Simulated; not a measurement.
**1 ML Co on Os(0001), fcc site, 2 substrate layers: which magnetic order is lowest**

Wanted: the moments of 1 ML Co on Os(0001), fcc site, 2 substrate layers and the energy of each order that was tried.

Calculated with an electronic-structure code; PBEsol; plane-wave spin-polarised DFT, collinear, PAW, self-consistent single point; PAW set soft_1.

## Step 1: Set-up

The cell holds 3 atoms: 2 Os and 1 Co. Its edges and angles: a = 2.734 Å, b = 2.734 Å, c = 18.247 Å, α = 90.0°, β = 90.0°, γ = 120.0°. pseudomorphic film on the measured substrate lattice, hard-sphere layer spacings, unrelaxed, 14 A of vacuum. Vacuum lies along c.

Structure file:

```cif
data_structure
_symmetry_space_group_name_H-M 'P 1'
_symmetry_Int_Tables_number 1
_cell_length_a 2.7341
_cell_length_b 2.7341
_cell_length_c 18.2472
_cell_angle_alpha 90.000
_cell_angle_beta 90.000
_cell_angle_gamma 120.000
_cell_volume 118.13
loop_
_atom_site_label
_atom_site_type_symbol
_atom_site_fract_x
_atom_site_fract_y
_atom_site_fract_z
_atom_site_occupancy
Os1 Os 0.00000 0.00000 0.38362 1
Os2 Os 0.66667 0.33333 0.50199 1
Co3 Co 0.33333 0.66667 0.61638 1
```

## Step 2: Order 1, typed as ferro +

The density is converged from the given moments; the state reached depends on that start.

All moments start parallel, the simplest order.

Contents of input.yaml:

```yaml
crystal:
  lattice:
    - [2.7341, 0.0, 0.0]
    - [-1.36705, 2.3678, 0.0]
    - [0.0, 0.0, 18.247237]
  atoms:
    - { symbol: Os, position: [0.0, 0.0, 0.38362] }
    - { symbol: Os, position: [0.666667, 0.333333, 0.501986] }
    - { symbol: Co, position: [0.333333, 0.666667, 0.61638], spin: 2.0 }
magnetization:
  spin_polarized: true
kpoints:
  mp_grid: { grid: [18, 18, 1] }
hamiltonian:
  xc: pbesol
  pseudopotentials: { kind: paw, paw: { folder: soft_1 }, xc_functional: pbe }
scf:
  occupations: { method: fermi_dirac, width: 0.15 }
  lower_state_search: "off"
checkpoint:
  write: ground.run
  compress: false
  write_wavefunctions: false
  write_every: 100000
```

Launch:

```console
$ dft run input.yaml --threads 4 --pin off --max-ram 8192MiB --backend cpu --events-out ev --progress --plain --runs-dir out
```

Numbers of over 12 decimals in the logs are rounded to 6 here.

Log:

```text
Warning: the atoms were moved onto the symmetric positions of the space group found under crystal.symmetry.tolerance 1.0e-5 (fractional; no operation is sought that the atoms, as they stand in a round, miss by more than twice it, and no atom is moved by as much as it), and the run uses the moved positions. Before a round's move an operation carried an atom to 2.73e-6 Å from where it should land, the largest such dist [...]
band count auto-derived: 32 (N_el = 49.0; filled up to band 25; 31 by the electrons, moments and atoms)
Engine: dft, aarch64-unknown-linux-gnu
Pseudopotentials: kind: paw
Pseudopotential: Os, paw, valence charge 16, recommended cutoff 420 eV (normal), soft_1/Os.paw
Pseudopotential: Co, paw, valence charge 17, recommended cutoff 420 eV (normal), soft_1/Co.paw
Functional definition: PBEsol
  exchange = pbesol_x
  correlation = pbesol_c
Crystal: 3 atoms, lattice volume = 118.129 Å³
Basis set: ecut = 420 eV, 2311 PW (Γ)
Bands: 32, of which v1, the nominal top of the filled ones, is band 25 counted from 1 (24 counted from 0)
Symmetry: 6 space group operations
Space group: P3m1 (ITA 156), of the structure as read, at distance tolerance 4.9e-5 Å
Magnetic group: BNS 156.49 (UNI 1279), of the structure as read, at distance tolerance 4.9e-5 Å
k-points: 37 of 324 (time reversal used)
Non-local potential: Os, projectors of the file, l = 0: 3, l = 1: 2, l = 2: 2, l = 3: 1
Non-local potential: Co, projectors of the file, l = 0: 3, l = 1: 2, l = 2: 3, l = 3: 1
PAW form: soft (Blöchl's): semilocal exchange-correlation on the pseudo side does not see the compensation charge
PAW frozen core: Os, regenerated for the run's functional, and the local potential with it (the file was generated under x = pbe(κ = 0.804, μ = 0.219515), c = pbe(β = 0.066725))
PAW frozen core: Co, regenerated for the run's functional, and the local potential with it (the file was generated under x = pbe(κ = 0.804, μ = 0.219515), c = pbe(β = 0.066725))
PAW one-centre angular grid: Os, 590 points (default); XC on 64 Gauss nodes
PAW one-centre angular grid: Co, 590 points (default); XC on 64 Gauss nodes
Initial density: superposition of atomic densities (neutral atoms: chi_scale 0, normalization atom)
Starting moments: Σ|m| = 2 μB on 1 of 3 sites
Initial wavefunctions: pseudopotential atomic-orbital guess
Functional: x = pbesol(κ = 0.804, μ = 0.123457), c = pbesol(β = 0.046)
SCF iter   1: F=—  HF=-27596.463495 eV  |F-HF|=—  |Δ(HF+E_count)|=         —  Δρ=1.07e-1 (↑3.12e-2 ↓1.07e-1)  dr2=5.22e1  dr2_m=2.10e0  M=0.709 μB ∫|m|=0.934 μB  β_m=0.30  ethr=3.10e-3  ⟨swp⟩=8.4  Hψ=12146  notcnv=0
preconditioner: auto → LDOS  [metal: Δε(μ)=0.021 eV  Ē_g=6.747 eV  σ=0.150 eV  W_gap=0.04  n_scr=12 (ndim 8)  ℏωp=17.1 eV  f_vac=0.561  D(μ)=2.74/eV (n_scr^D=10)]
spin=Collinear: LDOS preconditioning applied to the charge; magnetization (m = ρ↑ − ρ↓) channel mixes plain (no charge-response kernel on spin).
SCF iter   2: F=—  HF=-27595.411754 eV  |F-HF|=—  |Δ(HF+E_count)|=    1.05e0  Δρ=6.98e-2 (↑2.52e-2 ↓6.98e-2)  dr2=3.05e1  dr2_m=6.70e-1  M=0.798 μB ∫|m|=1.064 μB  β_m=0.30  ethr=3.10e-3  ⟨swp⟩=2.6  Hψ=4363  notcnv=0  defer=4
SCF iter   3: F=—  HF=-27594.771512 eV  |F-HF|=—  |Δ(HF+E_count)|=   6.40e-1  Δρ=1.32e-2 (↑1.32e-2 ↓1.11e-2)  dr2=2.58e0  dr2_m=1.05e-2  M=1.171 μB ∫|m|=1.482 μB  β_m=1.00  ethr=3.10e-3  ⟨swp⟩=3.4  Hψ=4566  notcnv=0  defer=4
SCF iter   4: F=—  HF=-27594.717976 eV  |F-HF|=—  |Δ(HF+E_count)|=   5.35e-2  Δρ=1.10e-2 (↑1.10e-2 ↓3.11e-3)  dr2=2.93e-1  dr2_m=3.44e-2  M=1.220 μB ∫|m|=1.638 μB  β_m=1.00  ethr=3.10e-3  ⟨swp⟩=2.0  Hψ=3154  notcnv=0  defer=5
SCF iter   5: F=—  HF=-27594.729980 eV  |F-HF|=—  |Δ(HF+E_count)|=   1.20e-2  Δρ=9.39e-3 (↑3.48e-3 ↓9.39e-3)  dr2=1.55e-1  dr2_m=3.99e-2  M=1.327 μB ∫|m|=1.790 μB  β_m=1.00  ethr=5.98e-4  ⟨swp⟩=2.0  Hψ=3474  notcnv=0  defer=5
SCF iter   6: F=—  HF=-27594.727574 eV  |F-HF|=—  |Δ(HF+E_count)|=   2.41e-3  Δρ=1.18e-3 (↑1.18e-3 ↓9.99e-4)  dr2=2.98e-3  dr2_m=2.34e-4  M=1.325 μB ∫|m|=1.812 μB  β_m=1.00  ethr=3.15e-4  ⟨swp⟩=1.7  Hψ=2583  notcnv=0  defer=5
SCF iter   7: F=—  HF=-27594.747556 eV  |F-HF|=—  |Δ(HF+E_count)|=   2.00e-2  Δρ=1.85e-3 (↑1.29e-3 ↓1.85e-3)  dr2=3.08e-3  dr2_m=2.52e-3  M=1.350 μB ∫|m|=1.853 μB  β_m=1.00  ethr=6.08e-6  ⟨swp⟩=2.0  Hψ=4173  notcnv=0  defer=5
SCF iter   8: F=—  HF=-27594.754524 eV  |F-HF|=—  |Δ(HF+E_count)|=   6.97e-3  Δρ=1.44e-3 (↑5.96e-4 ↓1.44e-3)  dr2=1.85e-3  dr2_m=1.09e-3  M=1.368 μB ∫|m|=1.881 μB  β_m=1.00  ethr=6.08e-6  ⟨swp⟩=1.8  Hψ=2783  notcnv=0  defer=5
SCF iter   9: F=—  HF=-27594.759133 eV  |F-HF|=—  |Δ(HF+E_count)|=   4.61e-3  Δρ=1.37e-3 (↑4.76e-4 ↓1.37e-3)  dr2=3.30e-3  dr2_m=8.77e-4  M=1.383 μB ∫|m|=1.905 μB  β_m=0.30  ethr=3.77e-6  ⟨swp⟩=1.5  Hψ=2632  notcnv=0  defer=5
Mixer restart at iter 9: flushing history
spin-set hold released at iteration 9 (site moments contracting): the magnetisation degrees of freedom join the quasi-Newton model from the next iteration; the mixer history was flushed
SCF iter  10: F=—  HF=-27594.763929 eV  |F-HF|=—  |Δ(HF+E_count)|=   4.80e-3  Δρ=2.05e-3 (↑7.50e-4 ↓2.05e-3)  dr2=7.22e-3  dr2_m=2.06e-3  M=1.398 μB ∫|m|=1.924 μB  β_m=0.65  ethr=3.77e-6  ⟨swp⟩=2.0  Hψ=2890  notcnv=0  defer=5
SCF iter  11: F=—  HF=-27594.768474 eV  |F-HF|=—  |Δ(HF+E_count)|=   4.54e-3  Δρ=2.83e-3 (↑1.03e-3 ↓2.83e-3)  dr2=1.46e-2  dr2_m=3.92e-3  M=1.420 μB ∫|m|=1.955 μB  β_m=0.42  ethr=3.77e-6  ⟨swp⟩=2.0  Hψ=4120  notcnv=0  defer=5
SCF iter  12: F=—  HF=-27594.768445 eV  |F-HF|=—  |Δ(HF+E_count)|=   2.90e-5  Δρ=6.16e-4 (↑5.62e-4 ↓6.16e-4)  dr2=2.33e-3  dr2_m=3.84e-6  M=1.431 μB ∫|m|=1.980 μB  β_m=0.88  ethr=3.77e-6  ⟨swp⟩=2.0  Hψ=3055  notcnv=0  defer=5
SCF iter  13: F=—  HF=-27594.770456 eV  |F-HF|=—  |Δ(HF+E_count)|=   2.01e-3  Δρ=1.55e-3 (↑4.69e-4 ↓1.55e-3)  dr2=3.64e-3  dr2_m=3.47e-4  M=1.439 μB ∫|m|=1.999 μB  β_m=0.74  ethr=3.77e-6  ⟨swp⟩=2.3  Hψ=4392  notcnv=0  defer=5
SCF iter  14: F=—  HF=-27594.770262 eV  |F-HF|=—  |Δ(HF+E_count)|=   1.95e-4  Δρ=1.94e-4 (↑1.94e-4 ↓5.20e-5)  dr2=4.46e-5  dr2_m=1.10e-5  M=1.444 μB ∫|m|=2.005 μB  β_m=0.70  ethr=3.77e-6  ⟨swp⟩=2.3  Hψ=3691  notcnv=0  defer=5
SCF iter  15: F=—  HF=-27594.770268 eV  |F-HF|=—  |Δ(HF+E_count)|=   6.51e-6  Δρ=5.82e-5 (↑5.82e-5 ↓2.44e-5)  dr2=4.86e-6  dr2_m=6.65e-7  M=1.444 μB ∫|m|=2.004 μB  β_m=0.68  ethr=9.10e-8  ⟨swp⟩=2.8  Hψ=3899  notcnv=0  defer=5
SCF iter  16: F=—  HF=-27594.770269 eV  |F-HF|=—  |Δ(HF+E_count)|=   6.78e-7  Δρ=2.17e-5 (↑1.62e-5 ↓2.17e-5)  dr2=1.41e-6  dr2_m=8.53e-8  M=1.443 μB ∫|m|=2.003 μB  β_m=0.75  ethr=9.92e-9  ⟨swp⟩=2.3  Hψ=3606  notcnv=0  defer=5
SCF iter  17: F=—  HF=-27594.770269 eV  |F-HF|=—  |Δ(HF+E_count)|=   3.11e-7  Δρ=9.40e-6 (↑5.44e-6 ↓9.40e-6)  dr2=2.44e-7  dr2_m=1.83e-8  M=1.443 μB ∫|m|=2.003 μB  β_m=0.73  ethr=2.88e-9  ⟨swp⟩=2.3  Hψ=3364  notcnv=0  defer=5
SCF iter  18: F=-27594.770269 eV  HF=-27594.770269 eV  |F-HF|=4.09e-8  |Δ(HF+E_count)|=   1.81e-8  Δρ=3.91e-6 (↑1.49e-6 ↓3.91e-6)  dr2=6.97e-8  dr2_m=3.97e-9  M=1.443 μB ∫|m|=2.003 μB  ethr=2.04e-10  ⟨swp⟩=3.0  Hψ=5187  notcnv=0
SCF 1 converged in 18 iterations: F = -27594.770269 eV  dr2 = 6.97e-8
  greatest PAW one-centre occupation: 1.002 electrons in one spin orbital (limit 2), on the Co atom at site 2 (counted from 0), in its partial waves of l = 1
SCF converged after 18 iterations
Magnetization: 1.4430 μB (25.2215 up, 23.7785 down)
Absolute magnetization: 2.0046 μB (∫|ρ↑−ρ↓|, with the PAW one-centre terms)
Spin contamination: 0.3006 ħ² per cell (⟨S²⟩ above its minimum at these occupations)
Per-site moments (μB) at R_I (Å): [(-0.147674, 1.103523), (0.011990, 1.079529), (1.656947, 1.079529)]
Free energy (F): -27594.770269 eV
Harris-Foulkes:  -27594.770269 eV  (|F-HF|=4.09e-8)
Internal energy: -27594.484408 eV  (E = F + TS)
E sigma→0 (E₀):  -27594.627339 eV
Entropy (-TS):   -0.285861 eV (-95.287 meV/atom)
Fermi energy:    4.533617 eV
--- Per-component energies (eV) ---
  E_band       = -1283.611587
  E_kinetic    = 1266.190360
  E_local      = -49592.489834  (includes V_loc(G=0)·N_el)
  E_nonlocal   = 837.635676
  E_hartree    = 23933.759205
  E_xc         = -550.604368
  E_vxc        = -602.077295  (∫ρ·V_xc dr)
  E_paw        = -19370.069321  (= ΣΔE_a)
  E_vpaw       = -1060.387271  (= ΣTr[D̂ρ^β])
  E_aug_tail   = 0.000859  (compensation charges beyond the density's cutoff)
  E_ewald      = 15880.408599
  E_core_change = 0.684415  (= ΣΔE_core)
  E_smearing   = -0.285861  (= −TS)
  E_closure    = -0.000000  (closes the sum)
  Σ components = -27594.770269   (vs F -27594.770269, Δ=0.00e0)
```

Wall time 11 s (4 threads of Arm Neoverse V1, shared host); peak memory 0.5 GiB.

In the SCF lines HF is the Harris–Foulkes energy and dr2 the Hartree energy of the density residual, in eV; the loop may stop once dr2 is under the threshold and the program's other checks hold. Hψ counts applications of the Hamiltonian.

Site moment by atom:

```
atom  site moment (μB)
 Os1             -0.15
 Os2              0.01
 Co3              1.66
```

The run ends ferromagnetic, with moments up to 1.66 μB.

## Step 3: Run 2 (antiferro q=(0,1/2,0) +−)

Wavevectors q are in fractions of the reciprocal vectors of the first cell as typed.

Opposed moments come next; the k mesh has the same density, so that energies compare.

The cell is doubled to 6 atoms to hold this order.

input.yaml, the sections that differ from step 2:

```yaml
crystal:
  lattice:
    - [2.7341, 0.0, 0.0]
    - [-2.7341, 4.7356, 0.0]
    - [0.0, 0.0, 18.247237]
  atoms:
    - { symbol: Os, position: [0.0, 0.0, 0.38362] }
    - { symbol: Os, position: [0.0, 0.5, 0.38362] }
    - { symbol: Os, position: [0.666667, 0.1666665, 0.501986] }
    - { symbol: Os, position: [0.666667, 0.6666665, 0.501986] }
    - { symbol: Co, position: [0.333333, 0.3333335, 0.61638], spin: 2.0 }
    - { symbol: Co, position: [0.333333, 0.8333335, 0.61638], spin: -2.0 }
kpoints:
  mp_grid: { grid: [18, 9, 1] }
# magnetization, hamiltonian, scf, checkpoint: as in step 2
```

Log:

```text
[...]
Crystal: 6 atoms, lattice volume = 236.258 Å³
Basis set: ecut = 420 eV, 4599 PW (Γ)
Bands: 64, of which v1, the nominal top of the filled ones, is band 49 counted from 1 (48 counted from 0)
Symmetry: 2 space group operations
[...]
k-points: 50 of 162 (time reversal used)
[...]
Starting moments: Σ|m| = 4 μB on 2 of 6 sites
Starting magnetic order: antiferromagnet; a translation exchanges its spin sublattices: spin-degenerate at every k-point
[...]
SCF iter   1: F=—  HF=-55192.889597 eV  |F-HF|=—  |Δ(HF+E_count)|=         —  Δρ=8.42e-2 (↑8.42e-2 ↓8.42e-2)  dr2=1.15e2  dr2_m=5.03e0  M=0.000 μB ∫|m|=1.587 μB  β_m=0.30  ethr=3.10e-3  ⟨swp⟩=8.7  Hψ=15318  notcnv=0  defer=26
[...]
SCF iter  15: F=—  HF=-55189.385207 eV  |F-HF|=—  |Δ(HF+E_count)|=   2.39e-4  Δρ=8.32e-4 (↑8.32e-4 ↓8.32e-4)  dr2=1.59e-2  dr2_m=2.11e-4  M=0.000 μB ∫|m|=3.234 μB  β_m=0.30  ethr=4.46e-8  ⟨swp⟩=2.1  Hψ=4283  notcnv=0  defer=55
[...]
spin-set hold released at iteration 15 (site moments' squared step at or under half its running peak, from the soft ceiling on): the magnetisation degrees of freedom join the quasi-Newton model from the next iteration; the mixer history was flushed
SCF iter  16: F=—  HF=-55189.385774 eV  |F-HF|=—  |Δ(HF+E_count)|=   5.67e-4  Δρ=7.63e-4 (↑7.63e-4 ↓7.63e-4)  dr2=1.27e-2  dr2_m=3.42e-4  M=0.000 μB ∫|m|=3.242 μB  β_m=0.34  ethr=4.46e-8  ⟨swp⟩=2.5  Hψ=5948  notcnv=0  defer=55
[...]
SCF iter  27: F=-55189.386549 eV  HF=-55189.386549 eV  |F-HF|=3.36e-8  |Δ(HF+E_count)|=   1.23e-8  Δρ=9.00e-7 (↑9.00e-7 ↓9.00e-7)  dr2=3.77e-8  dr2_m=9.81e-10  M=0.000 μB ∫|m|=3.280 μB  ethr=2.49e-11  ⟨swp⟩=3.0  Hψ=6135  notcnv=0
SCF 1 converged in 27 iterations: F = -55189.386549 eV  dr2 = 3.77e-8
[...]
SCF converged after 27 iterations
an eigenvalue changed by more than its tolerance at an iteration that met the thresholds in force, so the SCF went on 2 times, its first undamped step at iteration 23: the last check found none over its tolerance
Magnetization: 0.0000 μB (49.0000 up, 49.0000 down)
Absolute magnetization: 3.2869 μB (∫|ρ↑−ρ↓|, with the PAW one-centre terms)
[...]
Per-site moments (μB) at R_I (Å): [(-0.042882, 1.103523), (0.042882, 1.103523), (0.010399, 1.079529), (-0.010399, 1.079529), (1.422369, 1.079529), (-1.422369, 1.079529)]
Free energy (F): -55189.386549 eV
[...]
Internal energy: -55188.759319 eV  (E = F + TS)
E sigma→0 (E₀):  -55189.072934 eV
Entropy (-TS):   -0.627230 eV (-104.538 meV/atom)
Fermi energy:    4.538542 eV
[...]
```

Elapsed: 46 s, on 4 threads; peak memory 1.2 GiB.

Site moment by atom:

```
atom  site moment (μB)
 Os1             -0.04
 Os2              0.04
 Os3              0.01
 Os4             -0.01
 Co5              1.42
 Co6             -1.42
```

The run ends antiferromagnetic, with moments up to 1.42 μB, 25.7 meV an atom above the first run in free energy.

## Step 4: The states side by side

Lowest of the starts tried; no proof of the ground state. Ranking, by row:

```
             typed order        final state  order kept  energy over the lowest (meV an atom)  energy (meV a magnetic atom)  largest moment (μB)  net moment (μB a cell)  atoms
                 ferro +      ferromagnetic         yes                                     0                             0                1.657                   1.443      3
antiferro q=(0,1/2,0) +-  antiferromagnetic         yes                                 25.66                            77                1.422                       0      6
```

## Step 5: Results

- lowest state found: ferromagnetic (typed ferro +)
- largest site moment in that state: 1.66 μB
- net moment a cell in that state: 1.44 μB
- next state: antiferromagnetic, 77.0 meV a magnetic atom higher

**Reading.** Of the runs that finished, the ferromagnetic state from the start «ferro +» lies lowest, with moments up to 1.66 μB, 77 meV a magnetic atom below the next, an antiferromagnetic state. These are free energies at a smearing of 0.15 eV; extrapolated to zero width the step to the next state is 90.9 meV a magnetic atom.

To bear in mind: Only free energies at a smearing of 0.15 eV are compared; with states at the Fermi level the differences shift at zero width. Only 2 distinct end states were reached, which is no proof of the ground state: further patterns and wavevectors are not in the ranking. The program's own search for lower states was off in the run that this rests on.

[Logs and program files are shortened in this print: banners, set-up blocks, solver, clock and traceback lines can be left out without a mark of their own.]

[Logs are printed without paths, hosts, clocks, repeated set-up lines and the standing remarks that a program may print on its own settings, such as how far it seeks lower states.]

[Hosts, paths, dates, database ids (printed as entryN), source tags and the programs' standing remarks are cut or masked in the printed files.]

[Where a cell is said to come from a database of computed structures, the database is the Materials Project.]
